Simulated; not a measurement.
## PtS2/PtS2 (1T bilayer): band gap by G0W0 on PBE

Wanted: the fundamental gap of PtS2/PtS2 (1T bilayer) with a many-body correction, and what it costs.

Main program and level: unnamed code; PBE, then G0W0 on it, plane waves, PAW.

### Step 1. Set-up

The cell holds 6 atoms: 2 Pt and 4 S. Its edges and angles: a = 3.570 Å, b = 3.570 Å, c = 43.100 Å, α = 90.0°, β = 90.0°, γ = 120.0°. Regions: layer 1 (PtS2), 3 atoms (1 Pt and 2 S); layer 2 (PtS2), 3 atoms (1 Pt and 2 S). Vacuum lies along c.

The start is a generated structure, not a measured one. At the settings of the band run the largest force is still 0.10 eV/Å. Spin-orbit coupling is left out unless a step names it. The Coulomb interaction is cut off across the vacuum.

### Step 2. Relaxing the structure

Gaps follow bond lengths, so the structure is brought to rest first.

This step: DFT, PBE-D3(BJ), plane waves, PAW; PAW set soft_1.

The input, input.yaml:

```yaml
crystal:
  lattice:
    - [3.57, 0.0, 0.0]
    - [-1.785, 3.0917106915, 0.0]
    - [0.0, 0.0, 43.1]
  atoms:
    - { symbol: Pt, position: [0.0, 0.0, 0.4364269142] }
    - { symbol: S, position: [0.3333333333, 0.6666666667, 0.4651972158] }
    - { symbol: S, position: [0.6666666667, 0.3333333333, 0.4076566125] }
    - { symbol: Pt, position: [0.3333333333, 0.6666666667, 0.5635730858] }
    - { symbol: S, position: [0.0, 0.0, 0.5923433875] }
    - { symbol: S, position: [0.6666666667, 0.3333333333, 0.5348027842] }
  periodic: [true, true, false]
kpoints:
  mp_grid: { grid: [9, 9, 1] }
hamiltonian:
  xc: pbe
  dispersion: d3bj
  pseudopotentials: { kind: paw, paw: { folder: soft_1 } }
scf:
  occupations: { method: fermi_dirac, width: 0.02 }
relax:
  f_tol: 0.01
  max_steps: 100
  cell: {}
```

Command:

```
dft run input.yaml --threads 4 --pin off --max-ram 17510MiB --backend cpu --events-out ev --progress --plain --runs-dir out
```

Numbers of over 12 decimals in the logs are rounded to 6 here.

Output:

```text
Engine: dft, aarch64-unknown-linux-gnu
Pseudopotentials: kind: paw
Pseudopotential: Pt, paw, valence charge 18, recommended cutoff 420 eV (normal), soft_1/Pt.paw
Pseudopotential: S, paw, valence charge 6, recommended cutoff 420 eV (normal), soft_1/S.paw
Functional definition: PBE
  parameter kappa = 0.804
  parameter beta = 0.066725
  exchange = pbe_x(kappa = kappa, mu = beta*pi^2/3)
  correlation = pbe_c(beta = beta)
Crystal: 6 atoms, lattice volume = 475.712 Å³
Basis set: ecut = 420 eV, 9151 PW (Γ), exchange–correlation on 48×48×600 points (8 copies of the dense FFT grid, shifted against one another)
Bands: 36, of which v1, the nominal top of the filled ones, is band 30 counted from 1 (29 counted from 0)
Symmetry: 6 space group operations
Space group: P3m1 (ITA 156), of the structure as read, at distance tolerance 7.8e-5 Å
k-points: 12 of 81 (time reversal used)
Non-local potential: Pt, projectors of the file, l = 0: 3, l = 1: 2, l = 2: 2, l = 3: 1
Non-local potential: S, projectors of the file, l = 0: 2, l = 1: 2, l = 2: 1
PAW form: soft (Blöchl's): semilocal exchange-correlation on the pseudo side does not see the compensation charge
PAW one-centre angular grid: Pt, 590 points (default); XC on 64 Gauss nodes
PAW one-centre angular grid: S, 110 points (default); XC on 64 Gauss nodes
Initial density: superposition of atomic densities (neutral atoms: chi_scale 0, normalization atom)
Initial wavefunctions: pseudopotential atomic-orbital guess
Functional: x = pbe(κ = 0.804, μ = 0.219515), c = pbe(β = 0.066725)
SCF iter   1: F=—  HF=-28664.462068 eV  |F-HF|=—  |Δ(HF+E_count)|=         —  Δρ=4.93e-2  dr2=1.42e1  ethr=3.10e-3  ⟨swp⟩=18.9  Hψ=3586  notcnv=0
preconditioner: auto → Resta (q_TF=auto, 1.932 Å⁻¹)  ε∞=2.8  [insulator: Δε(μ)=1.500 eV  Ē_g=8.398 eV  σ=0.020 eV  W_gap=1.00  n_scr=26 (ndim 8)  ℏωp=11.3 eV  f_vac=0.730  D(μ)=0.00/eV (n_scr^D=0)  ε∞_Penn≈2.8  vacuum switching on, ρ_ref=5.1e-3 e/Å³]
SCF iter   2: F=—  HF=-28662.947146 eV  |F-HF|=—  |Δ(HF+E_count)|=    1.51e0  Δρ=2.70e-2  dr2=5.98e0  ethr=3.10e-3  ⟨swp⟩=4.7  Hψ=1428  notcnv=0  defer=24
SCF iter   3: F=—  HF=-28661.813545 eV  |F-HF|=—  |Δ(HF+E_count)|=    1.13e0  Δρ=1.04e-2  dr2=1.78e-1  ethr=3.10e-3  ⟨swp⟩=4.1  Hψ=1102  notcnv=0  defer=23
SCF iter   4: F=—  HF=-28661.820560 eV  |F-HF|=—  |Δ(HF+E_count)|=   7.01e-3  Δρ=2.27e-3  dr2=1.23e-1  ethr=2.97e-4  ⟨swp⟩=3.6  Hψ=1081  notcnv=0  defer=24
SCF iter   5: F=—  HF=-28661.809436 eV  |F-HF|=—  |Δ(HF+E_count)|=   1.11e-2  Δρ=1.23e-3  dr2=1.29e-2  ethr=2.06e-4  ⟨swp⟩=3.4  Hψ=704  notcnv=0  defer=24
SCF iter   6: F=—  HF=-28661.808676 eV  |F-HF|=—  |Δ(HF+E_count)|=   7.61e-4  Δρ=3.93e-4  dr2=1.88e-3  ethr=2.14e-5  ⟨swp⟩=3.8  Hψ=1084  notcnv=0  defer=24
SCF iter   7: F=—  HF=-28661.808708 eV  |F-HF|=—  |Δ(HF+E_count)|=   3.24e-5  Δρ=2.06e-4  dr2=1.18e-3  ethr=3.13e-6  ⟨swp⟩=3.0  Hψ=792  notcnv=0  defer=24
SCF iter   8: F=—  HF=-28661.808639 eV  |F-HF|=—  |Δ(HF+E_count)|=   6.94e-5  Δρ=6.81e-5  dr2=8.29e-5  ethr=1.97e-6  ⟨swp⟩=2.6  Hψ=582  notcnv=0  defer=24
SCF iter   9: F=—  HF=-28661.808499 eV  |F-HF|=—  |Δ(HF+E_count)|=   1.40e-4  Δρ=3.72e-5  dr2=9.09e-6  ethr=1.38e-7  ⟨swp⟩=3.2  Hψ=821  notcnv=0  defer=24
SCF iter  10: F=—  HF=-28661.808503 eV  |F-HF|=—  |Δ(HF+E_count)|=   4.03e-6  Δρ=1.58e-5  dr2=1.75e-6  ethr=1.51e-8  ⟨swp⟩=3.0  Hψ=814  notcnv=0  defer=24
SCF iter  11: F=-28661.808504 eV  HF=-28661.808504 eV  |F-HF|=9.86e-8  |Δ(HF+E_count)|=   8.69e-7  Δρ=4.21e-6  dr2=8.02e-8  ethr=1.67e-10  ⟨swp⟩=6.2  Hψ=2715  notcnv=0
SCF 1 converged in 11 iterations: F = -28661.808504 eV  dr2 = 8.02e-8
  greatest PAW one-centre occupation: 1.000 electrons in one spin orbital (limit 2), on the Pt atom at site 0 (counted from 0), in its partial waves of l = 0
relax step   1: F+E_penalty+E_count = -28661.80850390 eV  Δ(F+E_penalty+E_count) = +0.000e0 eV  max|allowed force component| = 1.742e-1 eV/Å  Δτ_max = 0.0000 Å  P = -2.860 N/m  Ω = 475.712 Å³  fix = [c, alpha, beta]  reactions: c +0.000 N/m  (11 SCF iters, dr2 threshold 1.00e-7 eV, accepted)
[...]
relax step   2: F+E_penalty+E_count = -28661.84562991 eV  Δ(F+E_penalty+E_count) = -3.713e-2 eV  max|allowed force component| = 1.225e-1 eV/Å  Δτ_max = 0.1921 Å  P = +0.446 N/m  Ω = 467.355 Å³  energy of the carried Pulay correction = +5.316e-4 eV  fix = [c, alpha, beta]  reactions: c +0.000 N/m  (11 SCF iters, dr2 threshold 6.00e-7 eV, accepted)
[...]
relax step   3: F+E_penalty+E_count = -28661.84768663 eV  Δ(F+E_penalty+E_count) = -2.057e-3 eV  max|allowed force component| = 2.730e-2 eV/Å  Δτ_max = 0.0455 Å  P = -0.014 N/m  Ω = 469.640 Å³  energy of the carried Pulay correction = +3.853e-4 eV  fix = [c, alpha, beta]  reactions: c -0.000 N/m  (8 SCF iters, dr2 threshold 6.00e-7 eV, accepted)
[...]
relax step   4: F+E_penalty+E_count = -28661.84805150 eV  Δ(F+E_penalty+E_count) = -3.649e-4 eV  max|allowed force component| = 1.818e-2 eV/Å  Δτ_max = 0.0142 Å  P = +0.036 N/m  Ω = 469.610 Å³  energy of the carried Pulay correction = +3.873e-4 eV  fix = [c, alpha, beta]  reactions: c +0.000 N/m  (9 SCF iters, dr2 threshold 4.66e-8 eV, accepted)
[...]
relax step   5: F+E_penalty+E_count = -28661.84804785 eV  Δ(F+E_penalty+E_count) = +3.650e-6 eV  max|allowed force component| = 2.649e-2 eV/Å  Δτ_max = 0.0078 Å  P = +0.100 N/m  Ω = 469.834 Å³  energy of the carried Pulay correction = +3.730e-4 eV  fix = [c, alpha, beta]  reactions: c +0.000 N/m  (9 SCF iters, dr2 threshold 2.07e-8 eV, accepted)
[...]
relax step   6: F+E_penalty+E_count = -28661.84808935 eV  Δ(F+E_penalty+E_count) = -4.150e-5 eV  max|allowed force component| = 4.044e-4 eV/Å  Δτ_max = 0.0012 Å  P = +0.002 N/m  Ω = 469.922 Å³  energy of the carried Pulay correction = +3.674e-4 eV  fix = [c, alpha, beta]  reactions: c +0.000 N/m  (7 SCF iters, dr2 threshold 4.39e-8 eV, accepted)
[...]
relax step   7: F+E_penalty+E_count = -28661.84772318 eV  Δ(F+E_penalty+E_count) = +3.662e-4 eV  max|allowed force component| = 4.119e-4 eV/Å  Δτ_max = 0.0000 Å  P = +0.004 N/m  Ω = 469.922 Å³  fix = [c, alpha, beta]  reactions: c +0.000 N/m  stress off target by 3.72e-3 N/m on what of the cell is left free  SCF on the basis re-selected at this cell (its energy is not comparable with the rows above)  (8 SCF iters)
basis re-selected at this cell: Δ(F+E_penalty+E_count) = +3.662e-4 eV, ΔP = +0.002 N/m vs the last step (what re-selecting the basis moved, of the pressure what is left beyond the Pulay correction that the steps carried, after the strain that the cell walked since its last selection, with what the two solves' SCF thresholds leave and, on support functions, any second-order correction that the steps lacked; it is no m [...]
SCF converged after 8 iterations
Free energy (F): -28661.847723 eV
Harris-Foulkes:  -28661.847723 eV  (|F-HF|=6.91e-11)
Internal energy: -28661.847723 eV  (E = F + TS)
E sigma→0 (E₀):  -28661.847723 eV
Fermi energy:    -5.213170 eV
--- Per-component energies (eV) ---
  E_band       = -1617.537961
  E_kinetic    = 1611.618309
  E_local      = -234110.277428  (includes V_loc(G=0)·N_el)
  E_nonlocal   = 543.834189
  E_hartree    = 115941.118565
  E_xc         = -819.077618
  E_vxc        = -872.074281  (∫ρ·V_xc dr)
  E_paw        = -21400.839573  (= ΣΔE_a)
  E_vpaw       = -672.878267  (= ΣTr[D̂ρ^β])
  E_aug_tail   = 0.002221  (compensation charges beyond the density's cutoff)
  E_ewald      = 109573.819557
  E_disp       = -2.045945  (pairwise vdW)
  E_smearing   = -0.000000  (= −TS)
  E_closure    = -0.000000  (closes the sum)
  Σ components = -28661.847723   (vs F -28661.847723, Δ=0.00e0)
--- Forces (eV/Å), atoms counted from 1 ---
  atom   1  Pt     0.00000000     0.00000000    -0.00041177
  atom   2  S      0.00000000     0.00000000     0.00027702
  atom   3  S     -0.00000000     0.00000000     0.00004413
  atom   4  Pt     0.00000000     0.00000000     0.00026219
  atom   5  S      0.00000000    -0.00000000     0.00006591
  atom   6  S      0.00000000    -0.00000000    -0.00023687
  max |Σ_I F_I| component: 6.13e-7 eV/Å
--- 2D stress c σ (N/m, compression-positive) ---
        0.003719      -0.000000       0.000000
       -0.000000       0.003719      -0.000000
        0.000000      -0.000000       0.000000
  P = ½ c Tr σ = 0.0037 N/m
--- Relaxed structure (6 steps of the walk, 6 accepted, 1 SCFs on fresh bases) ---
  F+E_penalty+E_count = -28661.84772318 eV   max|allowed force component| = 4.119e-4 eV/Å   (the final SCF, on the basis selected at the relaxed cell)
  cell:  # Å, volume = 469.9215 Å³
    - [3.548205, -1.6131452369674423e-18, 0]
    - [-1.774103, 3.072836, 0]
    - [0, 0, 43.1]
  atoms:
    - { symbol: Pt, position: [0, 0, 0.440558] }
    - { symbol: S, position: [0.333333, 0.666667, 0.468982] }
    - { symbol: S, position: [0.666667, 0.333333, 0.411740] }
    - { symbol: Pt, position: [0.333333, 0.666667, 0.559501] }
    - { symbol: S, position: [0, 0, 0.588281] }
    - { symbol: S, position: [0.666667, 0.333333, 0.530938] }
```

Run time: 31 s. Hardware: 4 threads of Arm Neoverse V2, shared host; peak memory 0.81 GiB.

Relaxation path:

```
step  energy less that of the first step (eV)  largest force component (eV/Å)  volume (Å³)
   1                                   0.0000                          0.1742       475.71
   2                                  -0.0371                          0.1225       467.36
   3                                  -0.0392                          0.0273       469.64
   4                                  -0.0395                          0.0182       469.61
   5                                  -0.0395                          0.0265       469.83
   6                                  -0.0396                          0.0004       469.92
  7*                                  -0.0392                          0.0004       469.92
```

Relaxation steps marked * repeat the geometry before them on a plane-wave basis chosen anew for their cell, so energy and pressure can jump there.

The run keeps the 6 symmetry operations that it works with, so distortions that break them were not tested.

```
cell as run  before  after  change
      a (Å)   3.570  3.548  -0.6 %
      b (Å)   3.570  3.548  -0.6 %
```

The atoms that moved most (Å, along periodic axes as changes of fractional coordinates times the final cell, across vacuum about the mean position):

```
atom     dx     dy      dz  length
 Pt1  0.000  0.000   0.178   0.178
  S3  0.000  0.000   0.176   0.176
 Pt4  0.000  0.000  -0.176   0.176
  S5  0.000  0.000  -0.175   0.175
  S6  0.000  0.000  -0.167   0.167
  S2  0.000  0.000   0.163   0.163
```

The relaxed structure:

```xyz
6
Lattice="3.5482 0.0000 0.0000 -1.7741 3.0728 0.0000 0.0000 0.0000 43.1000" Properties=species:S:1:pos:R:3
Pt    0.0000    0.0000   18.9881
S     0.0000    2.0486   20.2131
S     1.7741    1.0243   17.7460
Pt    0.0000    2.0486   24.1145
S     0.0000    0.0000   25.3549
S     1.7741    1.0243   22.8834
```

### Step 3. The PBE band structure

Levels along a band path, at the cheap level, show where the edges lie and whether the meshes to come will hold them.

This step: DFT, PBE, plane waves, PAW; PAW set soft_1.

The cell differs from the one that the last finished run ended in (c 43.100 → 38.400 Å).

The input, input.yaml:

```yaml
crystal:
  lattice:
    - [3.5482051191, 0.0, 0.0]
    - [-1.7741025596, 3.072835771, 0.0]
    - [0.0, 0.0, 38.4]
  atoms:
    - { symbol: Pt, position: [0.0, 0.0, 0.4332705896] }
    - { symbol: S, position: [0.3333333333, 0.6666666667, 0.4651733962] }
    - { symbol: S, position: [0.6666666667, 0.3333333333, 0.4009256785] }
    - { symbol: Pt, position: [0.3333333333, 0.6666666667, 0.5667712409] }
    - { symbol: S, position: [0.0, 0.0, 0.5990743215] }
    - { symbol: S, position: [0.6666666667, 0.3333333333, 0.53471209] }
  periodic: [true, true, false]
kpoints:
  mp_grid: { grid: [6, 6, 1] }
  band_path:
    path:
      - [0, 0, 0]
      - [0.5, 0, 0]
      - [0.3333333333333, 0.3333333333333, 0]
      - [0, 0, 0]
    npoints: 10
hamiltonian:
  xc: pbe
  pseudopotentials: { kind: paw, paw: { folder: soft_1 } }
scf:
  occupations: { method: fermi_dirac, width: 0.02 }
  n_extra_bands: 6
output:
  eigenvalues: true
  forces: true
  stress: true
  write_density: true
  write_potential: true
  elf: true
  volumetric_format: npy
```

Output:

```text
[...]
Crystal: 6 atoms, lattice volume = 418.677 Å³
Basis set: ecut = 420 eV, 8067 PW (Γ), exchange–correlation on 48×48×540 points (8 copies of the dense FFT grid, shifted against one another)
Bands: 36, of which v1, the nominal top of the filled ones, is band 30 counted from 1 (29 counted from 0)
Symmetry: 6 space group operations
[...]
k-points: 7 of 36 (time reversal used)
[...]
SCF iter   1: F=—  HF=-28662.435063 eV  |F-HF|=—  |Δ(HF+E_count)|=         —  Δρ=5.23e-2  dr2=1.40e1  ethr=3.10e-3  ⟨swp⟩=18.0  Hψ=2083  notcnv=0
[...]
SCF iter  12: F=-28659.801082 eV  HF=-28659.801082 eV  |F-HF|=4.79e-9  |Δ(HF+E_count)|=   1.35e-7  Δρ=1.23e-6  dr2=1.36e-8  ethr=1.67e-10  ⟨swp⟩=30.4  Hψ=3086  notcnv=0
SCF 1 converged in 12 iterations: F = -28659.801082 eV  dr2 = 1.36e-8
[...]
NSCF: frozen V_eff on 31 k-points
SCF converged after 12 iterations
Free energy (F): -28659.801082 eV
[...]
Internal energy: -28659.801082 eV  (E = F + TS)
E sigma→0 (E₀):  -28659.801082 eV
Fermi energy:    -5.137727 eV
[...]
--- Forces (eV/Å), atoms counted from 1 ---
  atom   1  Pt    -0.00000000     0.00000000    -0.10347644
  atom   2  S     -0.00000000     0.00000000    -0.04568542
  atom   3  S      0.00000000    -0.00000000    -0.09459968
  atom   4  Pt    -0.00000000     0.00000000     0.09653524
  atom   5  S      0.00000000    -0.00000000     0.09639039
  atom   6  S      0.00000000     0.00000000     0.05086429
  max |Σ_I F_I| component: 2.84e-5 eV/Å
--- 2D stress c σ (N/m, compression-positive) ---
        3.147574       0.000000       0.000000
        0.000000       3.147574       0.000000
        0.000000       0.000000       0.000000
  P = ½ c Tr σ = 3.1476 N/m
--- Band table (eV; the first three rows and the last of 7) ---
  k-point 0: bands = [... 26 lower, -6.7406, -6.5629, -6.5629, -6.1023, -3.2641, -3.2641, -3.0308, -3.0308, ... 2 higher]
  k-point 1: bands = [... 26 lower, -6.5917, -6.4866, -6.4268, -5.8025, -4.3265, -4.1124, -3.6299, -3.3362, ... 2 higher]
  k-point 2: bands = [... 26 lower, -7.3162, -7.1248, -6.9986, -6.5924, -4.4031, -3.7953, -3.7032, -3.3436, ... 2 higher]
  k-point 6: bands = [... 26 lower, -7.2651, -7.1302, -6.9684, -6.9553, -4.4823, -4.2774, -4.1624, -3.7953, ... 2 higher]
```

Run time: 8.2 s. Hardware: 4 threads; peak memory 0.79 GiB.

In the SCF lines HF is the Harris–Foulkes energy and dr2 the Hartree energy of the density residual, in eV; the loop may stop once dr2 is under the threshold and the program's other checks hold. Hψ counts applications of the Hamiltonian.

Numbers from this step:

```
filled bands                    : 30
gap                             : 1.036 eV
valence top at                  : k = (0.067, 0.067, 0.000)
conduction bottom at            : k = (0.250, 0.000, 0.000)
least direct gap                : 1.395 eV
cell height                     : 38.4 Å
thickness between outer atoms   : 7.609 Å
ionisation potential (top face) : 5.693 eV
electron affinity (top face)    : 4.657 eV
```

The gap is indirect, with the least direct gap 0.36 eV higher.

Electronic bands along the path, in eV, zero at the top of the highest nominally filled band:

```
  point  band 27  band 28  band 29  band 30  band 31  band 32  band 33  band 34
      Γ    -0.99    -0.81    -0.81    -0.35     2.49     2.49     2.72     2.72
halfway    -1.10    -0.92    -0.89    -0.43     1.04     1.65     2.01     2.33
      M    -2.39    -2.24    -2.18    -1.82     2.15     2.18     2.33     2.58
halfway    -1.82    -1.68    -1.43    -1.26     1.55     1.66     2.08     2.20
      K    -1.51    -1.38    -1.22    -1.20     1.27     1.48     1.59     1.96
halfway    -1.30    -0.99    -0.73    -0.42     1.30     1.45     1.64     2.02
      Γ    -0.99    -0.81    -0.81    -0.35     2.49     2.49     2.72     2.72
```

ELF in the ca plane at fractional y = 0.000, with atoms of Pt and S within 0.2 Å of it. It is the smooth field of the valence electrons, not physical close to the nuclei.

Ten even steps from '0' (0.00) to '9' (0.93), each cell a mean:
```
00000000000000000001245665421000000001574159
00000000000000000012233554322100011111378889
00000000000000001245543333454200245432246776
00000000000000013567764223676411477743332221
00000000000000014677764114677511478743332100
00000000000000012456653223566410366642234443
00000000000000000123333443333100123322358888
00000000000000000001234665321000000001477579
00000000000000000001256666531000000001572049
```
Columns run along c (16.0 Å, from fractional 0.21 to 0.63 of the cell), rows up along a (3.5 Å). Atoms in or near the plane, at fractional coordinates: Pt at (0.43, 0.00), S at (0.60, 0.00).

Electrostatic potential energy in the ca plane at fractional y = 0.000, with atoms of Pt and S within 0.2 Å of it. With pseudopotentials it is smooth inside the atoms' cores, unlike the true potential.

Values in eV, 5 rows by 16 columns, each cell a mean:
```
  0   0   0   0   0   0  -1  -9 -47 -28  -2  -1  -2  -4 -27 -33
  0   0   0   0   0   0  -2  -6 -12  -8  -4  -2  -5  -8  -8  -6
  0   0   0   0   0   0  -2  -8  -5  -7  -5  -2  -8 -12  -8  -2
  0   0   0   0   0   0  -1  -5 -22 -12  -3  -1  -4  -6 -11 -11
  0   0   0   0   0   0  -1 -11 -50 -33  -2  -1  -2  -3 -32 -37
```
Columns run along c (16.0 Å, from fractional 0.21 to 0.63 of the cell; values clipped at the 3rd and 97th percentile), rows up along a (3.5 Å). Atoms in or near the plane, at fractional coordinates: Pt at (0.43, 0.00), S at (0.60, 0.00).

(Continued in part 2 of 2.)

[Paths, hosts, dates, memory and timing lines, banners, echoed tables and standing remarks are left out of the program output.]

[Logs are printed without paths, hosts, clocks, repeated set-up lines and the standing remarks that a program may print on its own settings, such as how far it seeks lower states.]

[Runs of the session that timed out or met a known fault of the program may be left out.]

[Cells called generated may have been cut or substituted from an entry of the Crystallography Open Database or the Materials Project.]

[Hosts, paths, dates, database ids (printed as entryN), source tags and the programs' standing remarks are cut or masked in the printed files.]
